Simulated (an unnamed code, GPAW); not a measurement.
# Geometry or basis: what sets the conductance of pentane-1,5-dithiol between two Pt chains, part 2 of 4

How well does pentane-1,5-dithiol between two Pt chains conduct once its atoms have relaxed, and how much do cheaper levels lose?

GPAW 26.7.0 and the unnamed code; unnamed-code plane waves; relaxation of the junction with the lead ends held (the session's first sound run).

So far. Step 2 (Relaxing the atoms): The relaxation lowered the energy of the cell by 2.26 eV.

## Step 3: Plane waves, PBE

A plane-wave run comes first: its basis does not favour the atoms, so it serves as the reference for the orbital bases.

This step: unnamed-code plane waves; Landauer transmission by layers, zero bias (unnamed code).

input.yaml

```yaml
crystal:
  lattice:
    - [11.9774538301, 0.0, 0.0]
    - [0.0, 12.4316145545, 0.0]
    - [0.0, 0.0, 44.4410347552]
  atoms:
    - { symbol: Pt, position: [0.5, 0.5, 0.0270020715] }
    - { symbol: Pt, position: [0.5, 0.5, 0.0810062146] }
    - { symbol: Pt, position: [0.5, 0.5, 0.1350103577] }
    - { symbol: Pt, position: [0.5, 0.5, 0.1890145008] }
    - { symbol: Pt, position: [0.5, 0.5, 0.2430186439] }
    - { symbol: Pt, position: [0.5, 0.5, 0.297022787] }
    - { symbol: Pt, position: [0.6263436015, 0.4049575199, 0.3284747947] }
    - { symbol: Pt, position: [0.5735366616, 0.3026617326, 0.3715353088] }
    - { symbol: S, position: [0.6650776046, 0.2503003476, 0.4101560707] }
    - { symbol: H, position: [0.5671597185, 0.3914124213, 0.4378300278] }
    - { symbol: H, position: [0.7131839145, 0.3890114241, 0.4456624048] }
    - { symbol: C, position: [0.6383320454, 0.3388997471, 0.442693003] }
    - { symbol: C, position: [0.6171680576, 0.2683407279, 0.4703628924] }
    - { symbol: H, position: [0.5409357931, 0.2206857114, 0.4666260579] }
    - { symbol: H, position: [0.685870149, 0.2100562268, 0.4729033813] }
    - { symbol: H, position: [0.5398209719, 0.395181998, 0.4966336269] }
    - { symbol: C, position: [0.60530006, 0.3337049118, 0.4994918549] }
    - { symbol: H, position: [0.683500933, 0.3775291125, 0.5040371429] }
    - { symbol: H, position: [0.6406639389, 0.1989695818, 0.5290332486] }
    - { symbol: H, position: [0.4974786676, 0.2187903862, 0.5216045149] }
    - { symbol: C, position: [0.5761713591, 0.2614274521, 0.5263591758] }
    - { symbol: C, position: [0.5643857108, 0.3240639106, 0.5558400767] }
    - { symbol: H, position: [0.6439595162, 0.3607439616, 0.5626583207] }
    - { symbol: H, position: [0.5013017029, 0.3877195136, 0.5541387741] }
    - { symbol: S, position: [0.5230753657, 0.2285053798, 0.5856134306] }
    - { symbol: Pt, position: [0.4636360048, 0.3132239278, 0.6243080016] }
    - { symbol: Pt, position: [0.5550942591, 0.358862744, 0.6702351402] }
    - { symbol: Pt, position: [0.5, 0.5, 0.702977213] }
    - { symbol: Pt, position: [0.5, 0.5, 0.7569813561] }
    - { symbol: Pt, position: [0.5, 0.5, 0.8109854992] }
    - { symbol: Pt, position: [0.5, 0.5, 0.8649896423] }
    - { symbol: Pt, position: [0.5, 0.5, 0.9189937854] }
    - { symbol: Pt, position: [0.5, 0.5, 0.9729979285] }
kpoints:
  mp_grid: { grid: [1, 1, 2] }
hamiltonian:
  xc: pbe
scf:
  occupations: { method: fermi_dirac, width: 0.1 }
output:
  transmission:
    leads: [[0, 1]]
    e_range: [-2, 2]
    de: 0.025
    kmesh: [1, 1]
    reduced_basis: true
  write_potential: true
  write_density: true
  volumetric_format: npy
  elf: true
```

On the command line:

```
$ dft run input.yaml --threads 4 --pin off --max-ram 8192MiB --backend cpu --events-out ev --progress --plain --runs-dir out
```

Numbers of over 12 decimals in the logs are rounded to 6 here.

What it wrote:

```text
Engine: dft, aarch64-unknown-linux-gnu
Pseudopotentials: kind: paw
Pseudopotential: Pt, paw, valence charge 18, recommended cutoff 420 eV (normal), Pt.paw
Pseudopotential: S, paw, valence charge 6, recommended cutoff 420 eV (normal), S.paw
Pseudopotential: H, paw, valence charge 1, recommended cutoff 420 eV (normal), H.paw
Pseudopotential: C, paw, valence charge 4, recommended cutoff 420 eV (normal), C.paw
Functional definition: PBE
  parameter kappa = 0.804
  parameter beta = 0.066725
  exchange = pbe_x(kappa = kappa, mu = beta*pi^2/3)
  correlation = pbe_c(beta = beta)
Crystal: 33 atoms, lattice volume = 6617.230 Å³
Basis set: ecut = 420 eV, 129229 PW (Γ)
Bands: 198, of which v1, the nominal top of the filled ones, is band 165 counted from 1 (164 counted from 0)
Symmetry: 1 space group operations
Space group: P1 (ITA 1), of the structure as read, at distance tolerance 1.9e-4 Å
k-points: 2
Non-local potential: Pt, projectors of the file, l = 0: 3, l = 1: 2, l = 2: 2, l = 3: 1
Non-local potential: S, projectors of the file, l = 0: 2, l = 1: 2, l = 2: 2
Non-local potential: H, projectors of the file, l = 0: 2, l = 1: 1
Non-local potential: C, projectors of the file, l = 0: 2, l = 1: 2, l = 2: 1
PAW form: soft (Blöchl's): semilocal exchange-correlation on the pseudo side does not see the compensation charge
PAW one-centre angular grid: Pt, 590 points (default); XC on 64 Gauss nodes
PAW one-centre angular grid: S, 110 points (default); XC on 64 Gauss nodes
PAW one-centre angular grid: H, 110 points (default); XC on 64 Gauss nodes
PAW one-centre angular grid: C, 110 points (default); XC on 64 Gauss nodes
Initial density: superposition of atomic densities (neutral atoms: chi_scale 0, normalization atom), corrected by the library's trained network
Initial wavefunctions: pseudopotential atomic-orbital guess
Functional: x = pbe(κ = 0.804, μ = 0.219515), c = pbe(β = 0.066725)
SCF iter   1: F=—  HF=-203550.199587 eV  |F-HF|=—  |Δ(HF+E_count)|=         —  Δρ=1.24e-2  dr2=1.02e2  ethr=1.77e-3  ⟨swp⟩=8.0  Hψ=1581  notcnv=0  defer=20
preconditioner: auto → LDOS  [metal: Δε(μ)=0.091 eV  Ē_g=5.865 eV  σ=0.100 eV  W_gap=0.22  n_scr=510 (ndim 8)  ℏωp=6.5 eV  f_vac=0.843  D(μ)=37.00/eV (n_scr^D=102)  β→1.0]
SCF iter   2: F=—  HF=-203548.524272 eV  |F-HF|=—  |Δ(HF+E_count)|=    1.68e0  Δρ=5.69e-3  dr2=2.43e0  ethr=1.77e-3  ⟨swp⟩=2.0  Hψ=474  notcnv=0  defer=28
SCF iter   3: F=—  HF=-203548.566498 eV  |F-HF|=—  |Δ(HF+E_count)|=   4.22e-2  Δρ=1.57e-3  dr2=1.29e-1  ethr=7.37e-4  ⟨swp⟩=2.0  Hψ=386  notcnv=0  defer=28
SCF iter   4: F=—  HF=-203548.584771 eV  |F-HF|=—  |Δ(HF+E_count)|=   1.83e-2  Δρ=5.20e-4  dr2=2.65e-2  ethr=3.92e-5  ⟨swp⟩=2.0  Hψ=500  notcnv=0  defer=28
SCF iter   5: F=—  HF=-203548.589913 eV  |F-HF|=—  |Δ(HF+E_count)|=   5.14e-3  Δρ=2.59e-4  dr2=9.73e-3  ethr=8.02e-6  ⟨swp⟩=2.0  Hψ=422  notcnv=0  defer=28
SCF iter   6: F=—  HF=-203548.590892 eV  |F-HF|=—  |Δ(HF+E_count)|=   9.78e-4  Δρ=1.33e-4  dr2=2.67e-3  ethr=2.95e-6  ⟨swp⟩=2.0  Hψ=458  notcnv=0  defer=28
SCF iter   7: F=—  HF=-203548.591152 eV  |F-HF|=—  |Δ(HF+E_count)|=   2.61e-4  Δρ=7.29e-5  dr2=6.56e-4  ethr=8.08e-7  ⟨swp⟩=2.0  Hψ=465  notcnv=0  defer=28
SCF iter   8: F=—  HF=-203548.591466 eV  |F-HF|=—  |Δ(HF+E_count)|=   3.14e-4  Δρ=2.59e-5  dr2=7.88e-5  ethr=1.99e-7  ⟨swp⟩=2.0  Hψ=490  notcnv=0  defer=28
SCF iter   9: F=—  HF=-203548.592621 eV  |F-HF|=—  |Δ(HF+E_count)|=   1.16e-3  Δρ=1.22e-5  dr2=1.83e-5  ethr=2.39e-8  ⟨swp⟩=2.0  Hψ=552  notcnv=0  defer=28
SCF iter  10: F=—  HF=-203548.592643 eV  |F-HF|=—  |Δ(HF+E_count)|=   2.17e-5  Δρ=6.55e-6  dr2=5.61e-6  ethr=5.54e-9  ⟨swp⟩=2.0  Hψ=413  notcnv=0  defer=28
SCF iter  11: F=—  HF=-203548.592652 eV  |F-HF|=—  |Δ(HF+E_count)|=   9.19e-6  Δρ=3.10e-6  dr2=1.13e-6  ethr=1.70e-9  ⟨swp⟩=2.0  Hψ=426  notcnv=0  defer=28
SCF iter  12: F=—  HF=-203548.592658 eV  |F-HF|=—  |Δ(HF+E_count)|=   5.46e-6  Δρ=1.46e-6  dr2=2.47e-7  ethr=3.41e-10  ⟨swp⟩=2.0  Hψ=564  notcnv=0  defer=28
SCF iter  13: F=-203548.592659 eV  HF=-203548.592659 eV  |F-HF|=3.97e-7  |Δ(HF+E_count)|=   9.66e-7  Δρ=5.65e-7  dr2=3.34e-8  ethr=3.03e-11  ⟨swp⟩=21.5  Hψ=1379  notcnv=0
SCF 1 converged in 13 iterations: F = -203548.592659 eV  dr2 = 3.34e-8
[...]
WARN: The input density's exchange-correlation potential varies sharply where the density is thin. Do not read a vacuum level from v_tot or v_xc, or from such a field of the output density. On a cell that repeats whose density bears no net charge and no dipole along the vacuum's axis use v_es (v_loc + v_h of the components); under efield.dipole_correction with no amplitude use v_es + v_field, which holds any external [...]
SCF converged after 13 iterations
the last check of whether an eigenvalue changes by more than its tolerance under the output density was not made (no_room)
Free energy (F): -203548.592659 eV
Harris-Foulkes:  -203548.592659 eV  (|F-HF|=3.97e-7)
Internal energy: -203547.517172 eV  (E = F + TS)
E sigma→0 (E₀):  -203548.054915 eV
Entropy (-TS):   -1.075487 eV (-32.591 meV/atom)
Fermi energy:    -4.488989 eV
--- Per-component energies (eV) ---
  E_band       = -10154.495191
  E_kinetic    = 10986.057854
  E_local      = -122878.016036  (includes V_loc(G=0)·N_el)
  E_nonlocal   = 3438.359066
  E_hartree    = 54187.412035
  E_xc         = -4666.346096
  E_vxc        = -5365.336216  (∫ρ·V_xc dr)
  E_paw        = -152987.050487  (= ΣΔE_a)
  E_vpaw       = -4710.368912  (= ΣTr[D̂ρ^β])
  E_aug_tail   = -0.010615  (compensation charges beyond the density's cutoff)
  E_ewald      = 8372.077107
  E_smearing   = -1.075487  (= −TS)
  E_closure    = -0.000000  (closes the sum)
  Σ components = -203548.592659   (vs F -203548.592659, Δ=0.00e0)
--- Band table (eV) ---
  k-point 0: bands = [... 161 lower, -4.7104, -4.6493, -4.6156, -4.4894, -4.4227, -4.4205, -4.3980, -4.2632, ... 29 higher]
  k-point 1: bands = [... 161 lower, -4.7107, -4.6448, -4.6161, -4.4906, -4.4243, -4.4177, -4.3985, -4.2660, ... 29 higher]
Error: transmission: the layers need 6.48 GiB and 6.16 GiB are left: raise the memory limit; a lower cutoff, a narrower range of energies or a smaller cross-section takes less, and so, most of all in a narrow cell, do fewer energies or wavevectors
```

Elapsed: 4.5 min, on 4 threads of Arm Neoverse V2, shared host; peak memory 6.8 GiB.

Reading the cycles: dr2 is the Hartree energy of the density residual (eV), the measure of convergence; HF is the Harris–Foulkes estimate of the energy, which meets the free energy F at convergence.

The run ended with an error after its SCF cycle had converged; no result of it is taken.

The program's message: “Error: transmission: the layers need 6.48 GiB and 6.16 GiB are left: raise the memory limit; a lower cutoff, a narrower range of energies or a smaller cross-section takes less, and so, most of all in …”

## Step 4: Double-zeta polarised basis

Localised orbitals split the wire into layers that couple to their neighbours alone, which is what the Green's function method needs; double zeta with polarisation is the usual level for numbers.

This step: GPAW LCAO, PAW setups; Landauer transmission from Green's functions with principal layers (ASE), zero bias (GPAW 26.7.0).

run.py

```python
import json
import numpy as np
from ase import Atoms
from ase.transport.calculators import TransportCalculator
from gpaw import GPAW, FermiDirac
from gpaw.lcao.tools import get_lcao_hamiltonian
from scipy.linalg import eigh

# The junction with lead layers at both ends, along the third cell vector
device = Atoms(
    ['Pt', 'Pt', 'Pt', 'Pt', 'Pt', 'Pt', 'Pt', 'Pt', 'S', 'H', 'H', 'C', 'C', 'H', 'H', 'H', 'C', 'H', 'H', 'H', 'C', 'C', 'H', 'H', 'S', 'Pt', 'Pt', 'Pt', 'Pt', 'Pt', 'Pt', 'Pt', 'Pt'],
    positions=[
        [5.98873, 6.21581, 1.20000],
        [5.98873, 6.21581, 3.60000],
        [5.98873, 6.21581, 6.00000],
        [5.98873, 6.21581, 8.40000],
        [5.98873, 6.21581, 10.80000],
        [5.98873, 6.21581, 13.20000],
        [7.50200, 5.03428, 14.59776],
        [6.86951, 3.76257, 16.51141],
        [7.96594, 3.11164, 18.22776],
        [6.79313, 4.86589, 19.45762],
        [8.54213, 4.83604, 19.80570],
        [7.64559, 4.21307, 19.67374],
        [7.39210, 3.33591, 20.90341],
        [6.47903, 2.74348, 20.73734],
        [8.21498, 2.61134, 21.01632],
        [6.46568, 4.91275, 22.07091],
        [7.24995, 4.14849, 22.19793],
        [8.18660, 4.69330, 22.39993],
        [7.67352, 2.47351, 23.51078],
        [5.95853, 2.71992, 23.18064],
        [6.90107, 3.24997, 23.39195],
        [6.75990, 4.02864, 24.70211],
        [7.71300, 4.48463, 25.00512],
        [6.00432, 4.81998, 24.62650],
        [6.26511, 2.84069, 26.02527],
        [5.55318, 3.89388, 27.74489],
        [6.64862, 4.46124, 29.78594],
        [5.98873, 6.21581, 31.24103],
        [5.98873, 6.21581, 33.64103],
        [5.98873, 6.21581, 36.04103],
        [5.98873, 6.21581, 38.44103],
        [5.98873, 6.21581, 40.84103],
        [5.98873, 6.21581, 43.24103]],
    cell=[[11.97745, 0.0, 0.0], [0.0, 12.43161, 0.0], [0.0, 0.0, 44.44103]],
    pbc=True)

# One principal layer of the lead: the first 5 atoms of the device
lead = Atoms(
    ['Pt', 'Pt', 'Pt', 'Pt', 'Pt'],
    positions=[
        [5.98873, 6.21581, 1.20000],
        [5.98873, 6.21581, 3.60000],
        [5.98873, 6.21581, 6.00000],
        [5.98873, 6.21581, 8.40000],
        [5.98873, 6.21581, 10.80000]],
    cell=[[11.97745, 0.0, 0.0], [0.0, 12.43161, 0.0], [0.0, 0.0, 12.0]],
    pbc=True)

settings = dict(mode='lcao', basis='dzp', xc='PBE', h=0.2,
                occupations=FermiDirac(0.1), maxiter=250,
                mixer=dict(beta=0.1, nmaxold=8, weight=100.0),
                convergence=dict(density=0.0001))
energies = np.arange(-2, 2 + 1e-9, 0.025)
eta = 0.0001
n1, n2 = 1, 1
# k and -k transmit alike, so half of the mesh across the current serves
mesh = [(i, j) for i in range(n1) for j in range(n2) if (i, j) <= (-i % n1, -j % n2)]
weights = np.array([1 if (i, j) == (-i % n1, -j % n2) else 2 for i, j in mesh]) / (n1 * n2)

# [... helper functions left out ...]
fermi_lead = ground_state(lead, (1, 1, 10), 'lead.txt')
fermi_device = ground_state(device, (1, 1, 2), 'device.txt')
# [... loop over the mesh left out, but for ...]
        # Shift the lead onto the potential of the device's first layer
        shift = ((H[:, 0, 0] - H0[:, 0, 0]) / S0[0, 0]).real.mean()
# [...]
kT = 8.617333e-5 * 300
bias = [0.1, 0.2, 0.5, 1.0, 1.5, 2.0]
# [... integrals and printing left out ...]
```

On the command line:

```
$ OMP_NUM_THREADS=1 OPENBLAS_NUM_THREADS=1 python run.py
```

What it wrote:

```text
basis functions: device 573, principal layer 135
Fermi level: lead -5.1504 eV, device -4.7083 eV; lead shifted by -0.0179 eV
largest coupling past the next layer 8.09e-06 eV, largest misfit of the first layer 0.180 eV
  E-E_F (eV)   T (one spin)  [channel counts left out]
    -2.000    1.5960e-02
    -1.975    1.7247e-02
    -1.950    1.8939e-02
    -1.925    2.1311e-02
    -1.900    2.4716e-02
    -1.875    2.9607e-02
    -1.850    3.6460e-02
    -1.825    4.5492e-02
    -1.800    5.6381e-02
    -1.775    6.9773e-02
    -1.750    9.6193e-02
    -1.725    2.1675e-01
    -1.700    4.9011e-01
    -1.675    2.2171e-02
    -1.650    1.6298e-03
    -1.625    4.1462e-04
[...]
1.825    1.1171e-03
     1.850    1.0440e-03
     1.875    9.7922e-04
     1.900    9.2170e-04
     1.925    8.7060e-04
     1.950    8.2517e-04
     1.975    7.8477e-04
     2.000    7.4887e-04
conductance at 300 K: 0.0055855 G0 a cell; thermopower 19.35 uV/K
current from the zero-bias T(E) at 0.1 V: 0.044007 uA
current from the zero-bias T(E) at 0.2 V: 0.090932 uA
current from the zero-bias T(E) at 0.5 V: 0.21948 uA
current from the zero-bias T(E) at 1.0 V: 0.65243 uA
current from the zero-bias T(E) at 1.5 V: 1.0706 uA
current from the zero-bias T(E) at 2.0 V: 1.426 uA
```

Numbers from this step:

```yaml
conductance: 0.005585 G₀
thermopower: 19.35 μV/K
largest_coupling_past_the_next_principal_layer: 8.09e-6 eV
largest_misfit_of_the_first_principal_layer: 0.1795 eV
shift_that_aligns_the_lead: -0.01786 eV
basis_functions_of_the_junction: 573
basis_functions_of_a_principal_layer: 135
transmission_at_the_fermi_level_one_spin: 0.005242
```

One spin. Transmission, zone mean against energy, zero at the Fermi level:

```tsv
energy (eV)	transmission, zone mean
-2.000	0.0160
-1.800	0.0564
-1.700	0.490
-1.600	2.9e-4
-1.400	0.00457
-1.200	0.142
-1.150	0.157
-1.000	0.0239
-0.800	0.0106
-0.600	0.0210
-0.400	0.0189
-0.200	0.00271
0.000	0.00524
0.200	0.00662
0.400	0.00563
0.600	0.00233
0.800	0.00219
1.000	0.00801
1.200	0.0117
1.400	0.00592
1.600	0.00242
1.800	0.00120
2.000	7.5e-4
```

Not self-consistent under bias; the bias window is split evenly. The current through one cell, from the zero-bias transmission by bias:

```tsv
bias (V)	current through one cell, from the zero-bias transmission (μA)
0.100	0.0440
0.200	0.0909
0.500	0.219
1.000	0.652
1.500	1.07
2.000	1.43
```

Table of transmission of the three most open eigenchannels by energy, zero at the Fermi level:

```tsv
energy (eV)	channel 1	channel 2	channel 3
-2.000	0.0160	5.8e-6	3.6e-9
-1.900	0.0247	3.6e-7	1.1e-8
-1.800	0.0564	1.1e-5	2.4e-9
-1.700	0.490	5.2e-5	8.4e-9
-1.600	2.9e-4	1.2e-6	1.2e-7
-1.500	0.00353	8.4e-6	2.7e-7
-1.400	0.00456	9.9e-6	9.8e-8
-1.300	0.0207	1.6e-5	7.0e-8
-1.200	0.142	1.2e-5	3.2e-6
-1.100	0.125	9.2e-6	8.7e-6
-1.000	0.0239	4.3e-5	7.9e-6
-0.900	0.0100	3.2e-5	9.2e-6
-0.800	0.0105	3.0e-5	7.4e-6
-0.700	0.0140	4.5e-5	5.1e-6
-0.600	0.0209	7.3e-5	4.4e-6
-0.500	0.0274	9.7e-5	2.5e-6
-0.400	0.0187	2.0e-4	6.0e-7
-0.300	0.00843	1.5e-4	3.8e-6
-0.200	0.00265	5.6e-5	2.5e-6
-0.100	0.00829	6.5e-5	5.1e-7
0.000	0.00520	4.7e-5	1.5e-7
0.100	0.00507	2.0e-5	4.7e-8
0.200	0.00661	5.8e-6	1.5e-8
0.300	0.00650	1.5e-6	1.1e-10
0.400	0.00563	4.1e-7	6.4e-12
0.500	0.00360	1.5e-7	0
0.600	0.00233	6.1e-8	0
0.700	0.00112	8.3e-9	0
0.800	0.00219	0	0
0.900	0.00447	0	0
1.000	0.00801	0	0
1.100	0.0114	0	0
1.200	0.0117	0	0
1.300	0.00902	0	0
1.400	0.00592	0	0
1.500	0.00374	0	0
1.600	0.00242	0	0
1.700	0.00166	0	0
1.800	0.00120	0	0
1.900	9.2e-4	0	0
2.000	7.5e-4	0	0
```

Couplings past the next layer reach 8.1e-6 eV, small enough to drop; the matrix elements of the cell's first layer differ from the bulk lead's by up to 0.18 eV. That layer keeps its own values in the calculation, and only beyond it is the lead taken as perfect. The Fermi levels of lead and junction count from different zeros of potential, one for each periodic cell; with both set to zero, the small remaining shift is what aligns them. Without spin-orbit coupling, which is large for these atoms, channel counts and T are those of the scalar-relativistic bands. By hand: G = 0.005585 × 77.48 μS = 0.433 μS, a resistance of 2311 kΩ; at 0.1 V a linear junction would pass 0.0433 μA, and the integral over the bias window gives 0.0440 μA. Mott's formula, S = -(π²/3)(k_B²T/e) d ln T/dE, has the prefactor 7.33 μV/K·eV at 300 K; T = 0.005846 at -0.025 eV and 0.004891 at 0.025 eV give a slope of -3.57 per eV and S = 26.1 μV/K, beside 19.3 μV/K from the thermal integral, which interpolates the same grid.

[end of part 2 of 4]

[Logs are printed without paths, hosts, clocks, repeated set-up lines and the standing remarks that a program may print on its own settings, such as how far it seeks lower states.]

[Hosts, paths, dates, database ids (printed as entryN), source tags and the programs' standing remarks are cut or masked in the printed files.]
